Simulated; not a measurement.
# Ge2WN4 (monolayer): band edges against the vacuum level

Aim: where the band edges of Ge2WN4 (monolayer) lie below the vacuum, level by level.

Method: density functionals and G0W0, plane waves, PAW, Coulomb interaction cut off across the vacuum.

Most raw output is cut from this account.

## Step 1: Set-up

The cell holds 7 atoms: 1 W, 4 N and 2 Ge. Its edges and angles: a = 3.023 Å, b = 3.023 Å, c = 38.000 Å, α = 90.0°, β = 90.0°, γ = 120.0°. Vacuum lies along c.

Structure file:

```cif
data_structure
_symmetry_space_group_name_H-M 'P 1'
_symmetry_Int_Tables_number 1
_cell_length_a 3.0226
_cell_length_b 3.0226
_cell_length_c 38.0000
_cell_angle_alpha 90.000
_cell_angle_beta 90.000
_cell_angle_gamma 120.000
_cell_volume 300.65
loop_
_atom_site_label
_atom_site_type_symbol
_atom_site_fract_x
_atom_site_fract_y
_atom_site_fract_z
_atom_site_occupancy
W1 W 0.00000 0.00000 0.50000 1
N2 N 0.33333 0.66667 0.53203 1
N3 N 0.33333 0.66667 0.46797 1
Ge4 Ge 0.33333 0.66667 0.58143 1
Ge5 Ge 0.33333 0.66667 0.41857 1
N6 N 0.66667 0.33333 0.59762 1
N7 N 0.66667 0.33333 0.40238 1
```

The structure was relaxed with PBE. The runs that relaxed it are not among those shown. Spin-orbit coupling is left out unless a step names it. The Coulomb interaction is cut off across the vacuum.

## Step 2: PBE, 9×9×1 mesh

The cheap functional maps the bands first; the places of the edges decide which points the dearer methods must see.

This step: DFT, PBE, plane waves, PAW; PAW set soft_1.

The input, input.yaml:

```yaml
crystal:
  lattice:
    - [3.0225679901, 0.0, 0.0]
    - [-1.511283995, 2.6176206641, 0.0]
    - [0.0, 0.0, 38.0]
  atoms:
    - { symbol: W, position: [0.0, 0.0, 0.5] }
    - { symbol: "N", position: [0.3333333333, 0.6666666667, 0.5320268673] }
    - { symbol: "N", position: [0.3333333333, 0.6666666667, 0.4679731327] }
    - { symbol: Ge, position: [0.3333333333, 0.6666666667, 0.5814330809] }
    - { symbol: Ge, position: [0.3333333333, 0.6666666667, 0.4185669191] }
    - { symbol: "N", position: [0.6666666667, 0.3333333333, 0.5976206751] }
    - { symbol: "N", position: [0.6666666667, 0.3333333333, 0.4023793249] }
  periodic: [true, true, false]
kpoints:
  mp_grid: { grid: [9, 9, 1] }
  band_path:
    path:
      - [0, 0, 0]
      - [0.5, 0, 0]
      - [0.3333333333333, 0.3333333333333, 0]
      - [0, 0, 0]
    npoints: 10
hamiltonian:
  xc: pbe
  pseudopotentials: { kind: paw, paw: { folder: soft_1 } }
scf:
  occupations: { method: fermi_dirac, width: 0.02 }
  n_extra_bands: 6
output:
  eigenvalues: true
  write_density: true
  write_potential: true
  elf: true
  volumetric_format: npy
```

Run with:

```
> dft run input.yaml --threads 4 --pin off --max-ram 17510MiB --backend cpu --events-out ev --progress --plain --runs-dir out
```

Wall time 12 s (4 threads of Arm Neoverse V1, shared host); peak memory 0.69 GiB.

Numbers from this step:

```
filled bands                    : 31
gap                             : 1.261 eV
valence top at                  : k = (0.033, 0.033, 0.000)
conduction bottom at            : K
least direct gap                : 1.764 eV
cell height                     : 38 Å
thickness between outer atoms   : 7.419 Å
ionisation potential (top face) : 5.296 eV
electron affinity (top face)    : 4.035 eV
```

The gap is indirect, with the least direct gap 0.50 eV higher.

Planar mean of the electrostatic potential energy against height above the sheet's middle:

```tsv
height above the sheet's middle (Å)	planar mean of the electrostatic potential energy (eV)
-7	-0.00107
-6	-0.0199
-5	-0.489
-4	-12.6
-3	-15.8
-2	-5.27
-1	-13.8
0	-22.6
1	-13.8
2	-5.27
3	-15.8
4	-12.6
5	-0.489
6	-0.0199
7	-0.00107
```

## Step 3: HSE06, 6×6×1 mesh

The screened hybrid is the usual rung above semilocal functionals: a quarter of exact exchange, cut off beyond a few ångström.

This step: DFT, HSE06, plane waves, PAW; PAW set soft_1.

input.yaml, the sections that differ from step 2:

```yaml
kpoints:
  mp_grid: { grid: [6, 6, 1] }
  band_path:
    path:
      - [0.0, 0.0, 0.0]
      - [0.5, 0.0, 0.0]
      - [0.3333333333, 0.3333333333, 0.0]
      - [0.0333333333, 0.0333333333, 0.0]
    npoints: 1
hamiltonian:
  xc: hse06
  pseudopotentials: { kind: paw, paw: { folder: soft_1 } }
scf:
  occupations: { method: fixed }
  n_extra_bands: 6
  convergence: { dr2_threshold: 1.0e-10 }
# crystal, output: as in step 2
```

The job ended after 1.7 min (4 threads; peak memory 4.2 GiB).

Numbers from this step:

```
gap                             : 1.638 eV
valence top at                  : Γ
conduction bottom at            : K
least direct gap                : 2.300 eV
cell height                     : 38 Å
thickness between outer atoms   : 7.419 Å
ionisation potential (top face) : 5.678 eV
electron affinity (top face)    : 4.040 eV
exact-exchange fraction         : 0.25
```

The gap stands +0.38 eV against PBE.

## Step 4: PBE0, 6×6×1 mesh

PBE0 keeps its quarter of exact exchange at all distances, which suits crystals with ε∞ near 4 best.

This step: DFT, PBE0, plane waves, PAW; PAW set soft_1.

input.yaml, as its differences from that of step 3:

```diff
@@ -24,3 +24,3 @@
 hamiltonian:
-  xc: hse06
+  xc: pbe0
   pseudopotentials: { kind: paw, paw: { folder: soft_1 } }
@@ -29,3 +29,2 @@
   n_extra_bands: 6
-  convergence: { dr2_threshold: 1.0e-10 }
 output:
```

Wall time 1.8 min (4 threads); peak memory 4.2 GiB.

This step gave:

* gap: 2.284 eV
* valence top at: Γ
* conduction bottom at: K
* least direct gap: 2.954 eV
* ionisation potential (top face): 6.011 eV
* electron affinity (top face): 3.727 eV

The gap stands +1.02 eV against PBE.

## Step 5: G0W0@PBE, 89 bands, 6×6×1 mesh

G0W0 replaces the xc potential by the self-energy, built once from these orbitals. Only a window of levels is corrected, while the sums run over the empty bands that the input names. This step takes PAW set soft_1 files.

This step: G0W0 on PBE, plane waves, PAW; PAW set soft_1.

input.yaml, as its differences from that of step 4:

```diff
@@ -16,11 +16,4 @@
   mp_grid: { grid: [6, 6, 1] }
-  band_path:
-    path:
-      - [0.0, 0.0, 0.0]
-      - [0.5, 0.0, 0.0]
-      - [0.3333333333, 0.3333333333, 0.0]
-      - [0.0333333333, 0.0333333333, 0.0]
-    npoints: 1
 hamiltonian:
-  xc: pbe0
+  xc: pbe
   pseudopotentials: { kind: paw, paw: { folder: soft_1 } }
@@ -28,8 +21,7 @@
   occupations: { method: fixed }
-  n_extra_bands: 6
-output:
-  eigenvalues: true
-  write_density: true
-  write_potential: true
-  elf: true
-  volumetric_format: npy
+gw:
+  n_empty_bands: 58
+  ecut_chi: 19.5
+  qp_bands: [v2, c2]
+  qp_kpoints: band_edges
+  screening: { model: contour_deformation }
```

It took 28 s on 4 threads; peak memory 0.87 GiB.

This step gave:

| Property | Result |
| --- | --- |
| bands summed | 89 |
| plane waves in the screening matrix | 27 |
| G0W0 gap on the mesh | 2.003 eV |
| k of the valence top | 0, 0, 0 |
| k of the conduction bottom | 0.3333, 0.3333, 0 |
| starting gap on the mesh | 1.315 eV |
| least direct G0W0 gap on the computed points | 2.571 eV |

The gap on the mesh goes from 1.31 eV to 2.00 eV, a correction of +0.69 eV. Between the two edge states, bare exchange in place of the xc potential would open the gap by 4.09 eV, and correlation takes back 3.41 eV. The start differs from the 1.26 eV found before because this mesh misses an edge.

## Step 6: G0W0@PBE, 197 bands, 6×6×1 mesh

Another rung: the empty bands reach about as high as the screening cutoff, so the two stay in balance.

input.yaml, as its differences from that of step 5:

```diff
@@ -22,4 +22,4 @@
 gw:
-  n_empty_bands: 58
-  ecut_chi: 19.5
+  n_empty_bands: 166
+  ecut_chi: 39.0
   qp_bands: [v2, c2]
```

Elapsed: 69 s, on 4 threads; peak memory 1.6 GiB.

Numbers from this step:

```
bands summed                                 : 197
plane waves in the screening matrix          : 189
G0W0 gap on the mesh                         : 1.920 eV
k of the valence top                         : 0, 0, 0
k of the conduction bottom                   : 0.3333, 0.3333, 0
starting gap on the mesh                     : 1.315 eV
least direct G0W0 gap on the computed points : 2.531 eV
```

Against the run with 6×6×1 mesh, 58 empty bands, screening to 19.5 eV, PAW set soft_1 files, the gap moves by −0.08 eV.

## Step 7: G0W0@PBE, 388 bands, 6×6×1 mesh

input.yaml, as its differences from that of step 6:

```diff
@@ -21,5 +21,6 @@
   occupations: { method: fixed }
+  convergence: { dr2_threshold: 1.0e-10 }
 gw:
-  n_empty_bands: 166
-  ecut_chi: 39.0
+  n_empty_bands: 357
+  ecut_chi: 65.0
   qp_bands: [v2, c2]
```

Wall time 4.2 min (4 threads); peak memory 3.4 GiB; 16 min of CPU time.

Numbers from this step:

- bands summed: 388
- plane waves in the screening matrix: 295
- G0W0 gap on the mesh: 1.882 eV
- k of the valence top: 0, 0, 0
- k of the conduction bottom: 0.3333, 0.3333, 0
- starting gap on the mesh: 1.315 eV
- least direct G0W0 gap on the computed points: 2.538 eV

Against the run with 6×6×1 mesh, 166 empty bands, screening to 39 eV, PAW set soft_1 files, the gap moves by −0.04 eV.

## Step 8: G0W0@PBE, 688 bands, 6×6×1 mesh

input.yaml, as its differences from that of step 7:

```diff
@@ -21,6 +21,5 @@
   occupations: { method: fixed }
-  convergence: { dr2_threshold: 1.0e-10 }
 gw:
-  n_empty_bands: 357
-  ecut_chi: 65.0
+  n_empty_bands: 657
+  ecut_chi: 97.5
   qp_bands: [v2, c2]
```

Elapsed: 17 min, on 4 threads; peak memory 7.5 GiB; 66 min of CPU time.

This step gave:

* bands summed: 688
* plane waves in the screening matrix: 703
* G0W0 gap on the mesh: 1.896 eV
* k of the valence top: 0, 0, 0
* k of the conduction bottom: 0.3333, 0.3333, 0
* starting gap on the mesh: 1.315 eV
* least direct G0W0 gap on the computed points: 2.568 eV

Against the run with 6×6×1 mesh, 357 empty bands, screening to 65 eV, PAW set soft_1 files, the gap moves by +0.014 eV.

## Step 9: Edges on one scale

Energies in eV below the vacuum level of the top face. Times are wall times on 4 threads of Arm Neoverse V1, shared host, good to a factor of about two.

```tsv
level	mesh	ionisation potential	electron affinity	difference	time
PBE	9×9×1	5.30	4.03	1.26	12 s
HSE06	6×6×1	5.68	4.04	1.64	1.7 min
PBE0	6×6×1	6.01	3.73	2.28	1.8 min
G0W0@PBE, 89 bands	6×6×1	4.67	2.67	2.00	28 s
G0W0@PBE, 197 bands	6×6×1	4.96	3.04	1.92	69 s
G0W0@PBE, 388 bands	6×6×1	5.20	3.31	1.88	4.2 min
G0W0@PBE, 688 bands	6×6×1	5.40	3.51	1.90	17 min
```

## Step 10: Outcome

| Item | Value |
| --- | --- |
| PBE | IP 5.30 eV, EA 4.03 eV |
| HSE06 | IP 5.68 eV, EA 4.04 eV |
| PBE0 | IP 6.01 eV, EA 3.73 eV |
| G0W0@PBE, 688 bands (short of the band limit) | IP 5.40 eV, EA 3.51 eV |
| estimated G0W0 limit | IP 5.67 eV, EA 3.75 eV |
| known limits | not at the basis limit; coarse mesh for a sheet; no spin-orbit coupling |

In words: From 89 to 688 bands the ionisation potential grows by +0.73 eV while the gap changes by −0.11 eV. A line in one over the bands estimates limits of 5.67 eV and 3.75 eV; the pair below gives 5.44 eV for the first, so the estimate is still climbing and is likely low. The 6×6×1 mesh misses a band edge: over a band path and the mesh of a run apart the PBE gap is 1.26 eV, so the G0W0 gap over the zone may lie about 0.05 eV below its value on the mesh. Absolute G0W0 levels, the valence edge above all, usually converge more slowly with bands than the gap, and all values hold for this one mesh. The mesh in the plane is coarse for a sheet; gap and any exciton binding can still move on denser ones. The many-body steps are scalar-relativistic: spin-orbit coupling is not in them.

[Paths, hosts, dates, memory and timing lines, banners, echoed tables and standing remarks are left out of the program output.]

[Logs are printed without paths, hosts, clocks, repeated set-up lines and the standing remarks that a program may print on its own settings, such as how far it seeks lower states.]

[Runs of the session that timed out or met a known fault of the program may be left out.]

[Cells called generated may have been cut or substituted from an entry of the Crystallography Open Database or the Materials Project.]

[Hosts, paths, dates, database ids (printed as entryN), source tags and the programs' standing remarks are cut or masked in the printed files.]
